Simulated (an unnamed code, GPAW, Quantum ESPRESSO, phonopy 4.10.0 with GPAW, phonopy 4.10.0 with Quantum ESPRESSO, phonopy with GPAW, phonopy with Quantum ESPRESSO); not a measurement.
**KBeCl3 (Pm-3m): zone-centre modes from displaced atoms**

Aim: the zone-centre modes of KBeCl3 (Pm-3m) from the forces on displaced atoms, in more than one program.

Method: DFT PBE, plane waves, GBRV ultrasoft pseudopotentials (first level), in Quantum ESPRESSO 7.5.

Report form: the programs' logs are mostly left out.

The structure was built from a prototype and need not be the compound's stable phase.

**1. The structure**

The structure is cubic, space group Pm-3m (No. 221). Conventional cell: a = 4.384 Å, b = 4.384 Å, c = 4.384 Å, α = 90.00°, β = 90.00°, γ = 90.00°. Nearest to K lie 12 Cl at 3.10 Å. Nearest to Be lie 6 Cl at 2.19 Å. Nearest to Cl lie 2 Be at 2.19 Å and 4 K at 3.10 Å. Farther neighbours and most contacts between anions are not listed.

**2. A first look**

A cheap run with smearing and empty bands tells whether the crystal has a gap, which sets the smearing width and the k meshes later on.

This step: DFT PBE, scalar-relativistic, plane waves, PAW; PAW set soft_1 (unnamed code).

input.yaml reads:

```yaml
crystal:
  lattice:
    - [4.3844, 0.0, 0.0]
    - [0.0, 4.3844, 0.0]
    - [0.0, 0.0, 4.3844]
  atoms:
    - { symbol: K, position: [0.0, 0.0, 0.0] }
    - { symbol: Be, position: [0.5, 0.5, 0.5] }
    - { symbol: Cl, position: [0.5, 0.5, 0.0] }
    - { symbol: Cl, position: [0.5, 0.0, 0.5] }
    - { symbol: Cl, position: [0.0, 0.5, 0.5] }
kpoints:
  mp_grid: { grid: [4, 4, 4] }
hamiltonian:
  xc: pbe
  pseudopotentials: { kind: paw, paw: { folder: soft_1 } }
scf:
  occupations: { method: gaussian, width: 0.1 }
output:
  forces: true
  stress: true
  eigenvalues: true
```

On the command line:

```
> dft run input.yaml --threads 4 --pin off --max-ram 9216MiB --backend cpu --events-out ev --progress --plain --runs-dir out
```

It took 0.47 s on 4 threads of Arm Neoverse V2, shared host; peak memory 0.3 GiB.

Worked out from the results:

```yaml
pressure: 12.94 GPa
gap_on_the_k_mesh: 2.797 eV
volume_per_atom: 16.86 Å³
```

A gap of 2.8 eV opens on this mesh, so the crystal is taken as an insulator; the start stands at 13 GPa.

**3. The level's own cell, Quantum ESPRESSO PBE**

A level has its own equilibrium cell, which is sought here; levels that aren't relaxed below take the first one's cell. Plane waves with GBRV ultrasoft potentials: the basis doesn't move with the atoms and converges with the cutoff.

This step: DFT PBE, plane waves, GBRV ultrasoft pseudopotentials (Quantum ESPRESSO 7.5).

relax.py reads:

```python
import os
import numpy as np
from ase.io import read, write
from ase.calculators.espresso import Espresso, EspressoProfile
from ase.constraints import FixSymmetry
from ase.optimize import BFGS
from ase.filters import FrechetCellFilter

def calculator(label):
    return Espresso(profile=EspressoProfile(command='mpirun -n 4 pw.x -nk 4', pseudo_dir=os.path.abspath('pseudo')), directory=label,
                    pseudopotentials={'K': 'K.upf', 'Be': 'Be.upf', 'Cl': 'Cl.upf'}, kpts=(4, 4, 4),
                    input_data=dict(ecutwfc=61.0, ecutrho=366.0, occupations='smearing', smearing='gaussian', degauss=0.002, conv_thr=1e-10,
                                    mixing_beta=0.7, electron_maxstep=200, tprnfor=True, tstress=True, disk_io='none'))

atoms = read('POSCAR')
atoms.set_constraint(FixSymmetry(atoms, symprec=1e-3))
atoms.calc = calculator('relax')
opt = BFGS(FrechetCellFilter(atoms), trajectory='relax.traj')
if not opt.run(fmax=0.002, steps=80):
    raise RuntimeError('relaxation not converged')
print('cell', atoms.cell.cellpar().round(4), 'volume per atom', round(atoms.get_volume() / len(atoms), 4))
```

POSCAR reads:

```
K  Be Cl
 1.0000000000000000
     4.3844000000000003    0.0000000000000000    0.0000000000000000
     0.0000000000000000    4.3844000000000003    0.0000000000000000
     0.0000000000000000    0.0000000000000000    4.3844000000000003
 K   Be  Cl 
   1   1   3
Direct
  0.0000000000000000  0.0000000000000000  0.0000000000000000
  0.5000000000000000  0.5000000000000000  0.5000000000000000
  0.5000000000000000  0.5000000000000000  0.0000000000000000
  0.5000000000000000  0.0000000000000000  0.5000000000000000
  0.0000000000000000  0.5000000000000000  0.5000000000000000
```

On the command line:

```
> python relax.py
```

Relaxation path:

| step | energy less that of the first step (eV) | volume (Å³) |
| --- | --- | --- |
| 1 | 0.0000 | 84.28 |
| 2 | -0.0760 | 85.26 |
| 3 | -0.5608 | 96.14 |
| 4 | -0.6220 | 101.39 |
| 5 | -0.6244 | 102.56 |
| 6 | -0.6244 | 102.66 |

| conventional cell, symmetrised | before | after | change |
| --- | --- | --- | --- |
| a (Å) | 4.384 | 4.682 | +6.8 % |
| b (Å) | 4.384 | 4.682 | +6.8 % |
| c (Å) | 4.384 | 4.682 | +6.8 % |
| volume (Å³/atom) | 16.86 | 20.53 | +21.8 % |

The relaxed structure:

```cif
data_structure
_symmetry_space_group_name_H-M 'P 1'
_symmetry_Int_Tables_number 1
_cell_length_a 4.6823
_cell_length_b 4.6823
_cell_length_c 4.6823
_cell_angle_alpha 90.000
_cell_angle_beta 90.000
_cell_angle_gamma 90.000
_cell_volume 102.66
loop_
_atom_site_label
_atom_site_type_symbol
_atom_site_fract_x
_atom_site_fract_y
_atom_site_fract_z
_atom_site_occupancy
K1 K 0.00000 0.00000 0.00000 1
Be2 Be 0.50000 0.50000 0.50000 1
Cl3 Cl 0.50000 0.50000 0.00000 1
Cl4 Cl 0.50000 0.00000 0.50000 1
Cl5 Cl 0.00000 0.50000 0.50000 1
```

Numbers from this step:

* volume per atom: 20.53 Å³

The cutoff is raised for this step, since the stress converges more slowly than the forces and a low one would shrink the cell.

**4. Forces on displaced atoms, Quantum ESPRESSO PBE (own cell)**

At the zone centre all cells move alike, so single atoms of the unit cell are moved, by 0.02 Å along the few directions that symmetry leaves unlike.

forces.py reads:

```python
import os
import numpy as np
from ase.io import read, write
from ase.calculators.espresso import Espresso, EspressoProfile
from glob import glob

def calculator(label):
    return Espresso(profile=EspressoProfile(command='mpirun -n 4 pw.x -nk 4', pseudo_dir=os.path.abspath('pseudo')), directory=label,
                    pseudopotentials={'K': 'K.upf', 'Be': 'Be.upf', 'Cl': 'Cl.upf'}, kpts=(4, 4, 4),
                    input_data=dict(ecutwfc=45.0, ecutrho=270.0, occupations='smearing', smearing='gaussian', degauss=0.002, conv_thr=1e-10,
                                    mixing_beta=0.7, electron_maxstep=200, tprnfor=True, tstress=False, disk_io='none'))

forces = []
for name in sorted(glob('POSCAR-*')):
    atoms = read(name, format='vasp')
    atoms.calc = calculator(name.replace('POSCAR', 'disp'))
    forces.append(atoms.get_forces())
    print(name, 'energy', round(atoms.get_potential_energy(), 6), 'eV  largest force', round(float(abs(forces[-1]).max()), 5), 'eV/A', flush=True)
np.save('forces.npy', np.array(forces))
```

POSCAR reads:

```
K  Be Cl
 1.0000000000000000
     4.6823321999999994    0.0000000000000000    0.0000000000000000
     0.0000000000000000    4.6823321999999994    0.0000000000000000
     0.0000000000000000    0.0000000000000000    4.6823321999999994
 K   Be  Cl 
   1   1   3
Direct
  0.0000000000000000  0.0000000000000000  0.0000000000000000
  0.5000000000000000  0.5000000000000000  0.5000000000000000
  0.5000000000000000  0.5000000000000000  0.0000000000000000
  0.5000000000000000  0.0000000000000000  0.5000000000000000
  0.0000000000000000  0.5000000000000000  0.5000000000000000
```

displace.py reads:

```python
import phonopy
from phonopy.interface.calculator import read_crystal_structure, write_supercells_with_displacements

cell, info = read_crystal_structure('POSCAR', interface_mode='vasp')
ph = phonopy.Phonopy(cell, supercell_matrix=[1, 1, 1], primitive_matrix='P')
ph.generate_displacements(distance=0.02)
write_supercells_with_displacements('vasp', ph.supercell, ph.supercells_with_displacements)
ph.save('phonopy_disp.yaml')
print(len(ph.supercells_with_displacements), 'displaced supercells of', len(ph.supercell), 'atoms')
```

On the command line:

```
> python displace.py
> python forces.py
```

The largest force components lie between 0.026 and 0.067 eV/Å. The forces are taken at 45 Ry, well under the cutoff of the relaxation, so they carry a larger basis error.

**5. Force constants by phonopy, Quantum ESPRESSO PBE (own cell)**

Forces over shifts give the constants, symmetry fills in the rest, and the drift of the forces is removed so that the acoustic modes vanish at Γ.

phonons.py reads:

```python
import numpy as np
import phonopy

ph = phonopy.load('phonopy_disp.yaml', produce_fc=False, is_nac=False)
f = np.load('forces.npy')
ph.forces = f - f.mean(axis=1, keepdims=True)
ph.produce_force_constants()
ph.symmetrize_force_constants()
ph.run_qpoints([[0, 0, 0]])
print('THz', np.round(ph.qpoints.frequencies[0], 3))
ph.set_irreps([0, 0, 0], degeneracy_tolerance=0.05)
ph.show_irreps()
```

On the command line:

```
> python phonons.py
```

Numbers from this step:

```yaml
highest_optical_zone_centre_mode_no_lo_to_term: 213.9 cm⁻¹
lowest_optical_zone_centre_mode: -347.3 cm⁻¹
```

No LO-TO term; unit eigenvectors of the mass-weighted matrix. Modes at Γ, with each element's share of the kinetic energy (negative means imaginary):

| mode | frequency (cm⁻¹) | symmetry | K % | Be % | Cl % |
| --- | --- | --- | --- | --- | --- |
| 1 | -347.3 | T1u | 0 | 86 | 14 |
| 2 | -347.3 | T1u | 0 | 86 | 14 |
| 3 | -347.3 | T1u | 0 | 86 | 14 |
| 4 | 0.0 | T1u | 25 | 6 | 69 |
| 5 | 0.0 | T1u | 25 | 6 | 69 |
| 6 | 0.0 | T1u | 25 | 6 | 69 |
| 7 | 108.6 | T1u | 74 | 3 | 23 |
| 8 | 108.6 | T1u | 74 | 3 | 23 |
| 9 | 108.6 | T1u | 74 | 3 | 23 |
| 10 | 123.8 | T2u | 0 | 0 | 100 |
| 11 | 123.8 | T2u | 0 | 0 | 100 |
| 12 | 123.8 | T2u | 0 | 0 | 100 |
| 13 | 213.9 | T1u | 1 | 5 | 94 |
| 14 | 213.9 | T1u | 1 | 5 | 94 |
| 15 | 213.9 | T1u | 1 | 5 | 94 |

Displacements in mode 2 (-347.3 cm⁻¹), the largest set to 1:
```
K1   0.00  0.00  0.01
Be2  0.00  0.28  1.00
Cl3  0.00 -0.01 -0.20
Cl4  0.00 -0.06 -0.03
Cl5  0.00 -0.01 -0.03
```

Displacements in mode 11 (123.8 cm⁻¹), the largest set to 1:
```
K1   0.00  0.00  0.00
Be2  0.00  0.00  0.00
Cl3 -1.00  0.05  0.00
Cl4  1.00  0.00  0.00
Cl5  0.00 -0.05  0.00
```

The lowest optical mode at Γ is imaginary, 347i cm⁻¹.

**6. The level's own cell, GPAW PBE**

A level has its own equilibrium cell, which is sought here; levels that aren't relaxed below take the first one's cell. Plane waves don't move with the atoms and converge with the cutoff; the PAW setups add fixed atomic parts.

This step: DFT PBE, scalar-relativistic, plane waves, GPAW PAW setups (GPAW 26.7.0).

relax.py reads:

```python
import os
import numpy as np
from ase.io import read, write
from gpaw import GPAW, PW, FermiDirac
from ase.constraints import FixSymmetry
from ase.optimize import BFGS
from ase.filters import FrechetCellFilter

def calculator(label):
    return GPAW(mode=PW(850), xc='PBE', kpts={'size': (4, 4, 4), 'gamma': True}, occupations=FermiDirac(0.01),
                convergence={'forces': 1e-4, 'density': 1e-7}, maxiter=200, txt=label + '.txt')

atoms = read('POSCAR')
atoms.set_constraint(FixSymmetry(atoms, symprec=1e-3))
atoms.calc = calculator('relax')
opt = BFGS(FrechetCellFilter(atoms), trajectory='relax.traj')
if not opt.run(fmax=0.002, steps=80):
    raise RuntimeError('relaxation not converged')
print('cell', atoms.cell.cellpar().round(4), 'volume per atom', round(atoms.get_volume() / len(atoms), 4))
```

POSCAR is that of step 4.

On the command line:

```
> mpirun -n 4 gpaw python relax.py
```

Little changed from the start: no atom moved by 0.005 Å and no cell edge by 0.1 %.

Worked out from the results:

```
volume per atom : 20.59 Å³
```

Its volume is 0.3 % above that of the first level. The cutoff is raised for this step, since the stress converges more slowly than the forces and a low one would shrink the cell.

**7. Displaced cells, GPAW PBE (own cell)**

forces.py reads:

```python
import os
import numpy as np
from ase.io import read, write
from gpaw import GPAW, PW, FermiDirac
from glob import glob
from ase.parallel import parprint, world

def calculator(label):
    return GPAW(mode=PW(650), xc='PBE', kpts={'size': (4, 4, 4), 'gamma': True}, occupations=FermiDirac(0.01),
                convergence={'forces': 1e-4, 'density': 1e-7}, maxiter=200, txt=label + '.txt')

forces = []
for name in sorted(glob('POSCAR-*')):
    atoms = read(name, format='vasp')
    atoms.calc = calculator(name.replace('POSCAR', 'disp'))
    forces.append(atoms.get_forces())
    parprint(name, 'energy', round(atoms.get_potential_energy(), 6), 'eV  largest force', round(float(abs(forces[-1]).max()), 5), 'eV/A', flush=True)
if world.rank == 0:
    np.save('forces.npy', np.array(forces))
```

POSCAR reads:

```
K  Be Cl
 1.0000000000000000
     4.6869345999999981    0.0000000000000000    0.0000000000000000
     0.0000000000000000    4.6869345999999981    0.0000000000000000
     0.0000000000000000    0.0000000000000000    4.6869345999999981
 K   Be  Cl 
   1   1   3
Direct
  0.0000000000000000  0.0000000000000000  0.0000000000000000
  0.5000000000000000  0.5000000000000000  0.5000000000000000
  0.5000000000000000  0.5000000000000000  0.0000000000000000
  0.5000000000000000  0.0000000000000000  0.5000000000000000
  0.0000000000000000  0.5000000000000000  0.5000000000000000
```

displace.py is that of step 4.

On the command line:

```
> python displace.py
> mpirun -n 4 gpaw python forces.py
```

Worked out from the results:

- net force left over, by displaced cell: 0, 0, 1.00e-5 eV/Å

The largest force components lie between 0.025 and 0.067 eV/Å. The forces are taken at 650 eV, well under the cutoff of the relaxation, so they carry a larger basis error.

**8. From forces to phonons, GPAW PBE (own cell)**

phonons.py is that of step 5.

On the command line:

```
> python phonons.py
```

Worked out from the results:

```yaml
highest_optical_zone_centre_mode_no_lo_to_term: 213.0 cm⁻¹
lowest_optical_zone_centre_mode: -347 cm⁻¹
```

No LO-TO term; unit eigenvectors of the mass-weighted matrix. The modes at Γ (shares of kinetic energy by element, %) (negative means imaginary):

| mode | frequency (cm⁻¹) | symmetry | K % | Be % | Cl % |
| --- | --- | --- | --- | --- | --- |
| 1 | -347.0 | T1u | 0 | 86 | 14 |
| 2 | -347.0 | T1u | 0 | 86 | 14 |
| 3 | -347.0 | T1u | 0 | 86 | 14 |
| 4 | 0.0 | T1u | 25 | 6 | 69 |
| 5 | 0.0 | T1u | 25 | 6 | 69 |
| 6 | 0.0 | T1u | 25 | 6 | 69 |
| 7 | 107.6 | T1u | 74 | 3 | 23 |
| 8 | 107.6 | T1u | 74 | 3 | 23 |
| 9 | 107.6 | T1u | 74 | 3 | 23 |
| 10 | 122.8 | T2u | 0 | 0 | 100 |
| 11 | 122.8 | T2u | 0 | 0 | 100 |
| 12 | 122.8 | T2u | 0 | 0 | 100 |
| 13 | 213.0 | T1u | 1 | 5 | 94 |
| 14 | 213.0 | T1u | 1 | 5 | 94 |
| 15 | 213.0 | T1u | 1 | 5 | 94 |

The highest optical mode goes from 213.9 cm⁻¹ in the first level to 213.0 cm⁻¹, in a cell 0.3 % larger.

**9. The two compared: Quantum ESPRESSO PBE GBRV ultrasoft 45 (own cell) and GPAW PBE 650 (own cell)**

Modes are matched by rank at each shared wavevector, so modes of unlike symmetry can be paired where their order differs.

Numbers from this step:

| Item | Value |
| --- | --- |
| root-mean-square difference | 0.84 cm⁻¹ |
| largest difference | 0.98 cm⁻¹ |

Mode numbers are those of the first run; the acoustic modes at Γ are left out. Frequencies side by side, by row:

| q (reciprocal lattice) | mode | Quantum ESPRESSO PBE GBRV ultrasoft 45 (own cell) (cm⁻¹) | GPAW PBE 650 (own cell) (cm⁻¹) |
| --- | --- | --- | --- |
| 0 0 0 | 1 | -347.3 | -347 |
| 0 0 0 | 2 | -347.3 | -347 |
| 0 0 0 | 3 | -347.3 | -347 |
| 0 0 0 | 7 | 108.6 | 107.6 |
| 0 0 0 | 8 | 108.6 | 107.6 |
| 0 0 0 | 9 | 108.6 | 107.6 |
| 0 0 0 | 10 | 123.8 | 122.8 |
| 0 0 0 | 11 | 123.8 | 122.8 |
| 0 0 0 | 12 | 123.8 | 122.8 |
| 0 0 0 | 13 | 213.9 | 213 |
| 0 0 0 | 14 | 213.9 | 213 |
| 0 0 0 | 15 | 213.9 | 213 |

The largest difference on the solved modes is 0.98 cm⁻¹, 0.28 % of the first level's largest frequency in size.

**10. The ladder**

Results are set side by side.

Optical modes at the zone centre, no LO-TO term. Levels:

| level | volume (Å³/atom) | highest (cm⁻¹) | median (cm⁻¹) | lowest optical (cm⁻¹) | imaginary modes |
| --- | --- | --- | --- | --- | --- |
| Quantum ESPRESSO PBE GBRV ultrasoft 45 (own cell) | 20.53 | 213.9 | 116.2 | -347.3 | 3 |
| GPAW PBE 650 (own cell) | 20.59 | 213 | 115.2 | -347 | 3 |

The highest mode spans 213.0 to 213.9 cm⁻¹ over the rows.

**11. What came out**

| Property | Result |
| --- | --- |
| space group after relaxation | Pm-3m |
| highest and lowest optical mode, Quantum ESPRESSO PBE GBRV ultrasoft 45 (own cell) | 214 and -347 cm⁻¹ |
| highest and lowest optical mode, GPAW PBE 650 (own cell) | 213 and -347 cm⁻¹ |
| highest optical zone-centre mode (no LO-TO term) (first level) | 213.9 cm⁻¹ |

In words: With Quantum ESPRESSO PBE the optical modes of KBeCl3 at the zone centre run from 347i to 214 cm⁻¹, so the structure is a saddle point at this level. Without the LO-TO term the highest polar mode is the transverse one. Each in its own relaxed cell, GPAW PBE 650 misses Quantum ESPRESSO PBE GBRV ultrasoft 45 by 0.24 % of its largest frequency in size (root mean square). Imaginary modes count as negative numbers here; near zero a small change of the force constants moves a frequency far, so these shares overstate differences in soft modes and another measure could rank the levels otherwise. Where modes are paired by rank, a crossing of modes can hide larger changes than these shares show. Every level has imaginary modes at the zone centre, so this structure is a saddle point. No LO-TO term was added to the displaced-cell results, so polar modes near Γ lack their splitting. These are harmonic frequencies at zero temperature: anharmonic shifts and linewidths and thermal expansion are left out. The structure is a hypothetical one, built on a prototype.

[Host names and launcher messages were left out of these logs when they were recorded.]

[Logs are printed without paths, hosts, clocks, repeated set-up lines and the standing remarks that a program may print on its own settings, such as how far it seeks lower states.]

[Hosts, paths, dates, database ids (printed as entryN), source tags and the programs' standing remarks are cut or masked in the printed files.]
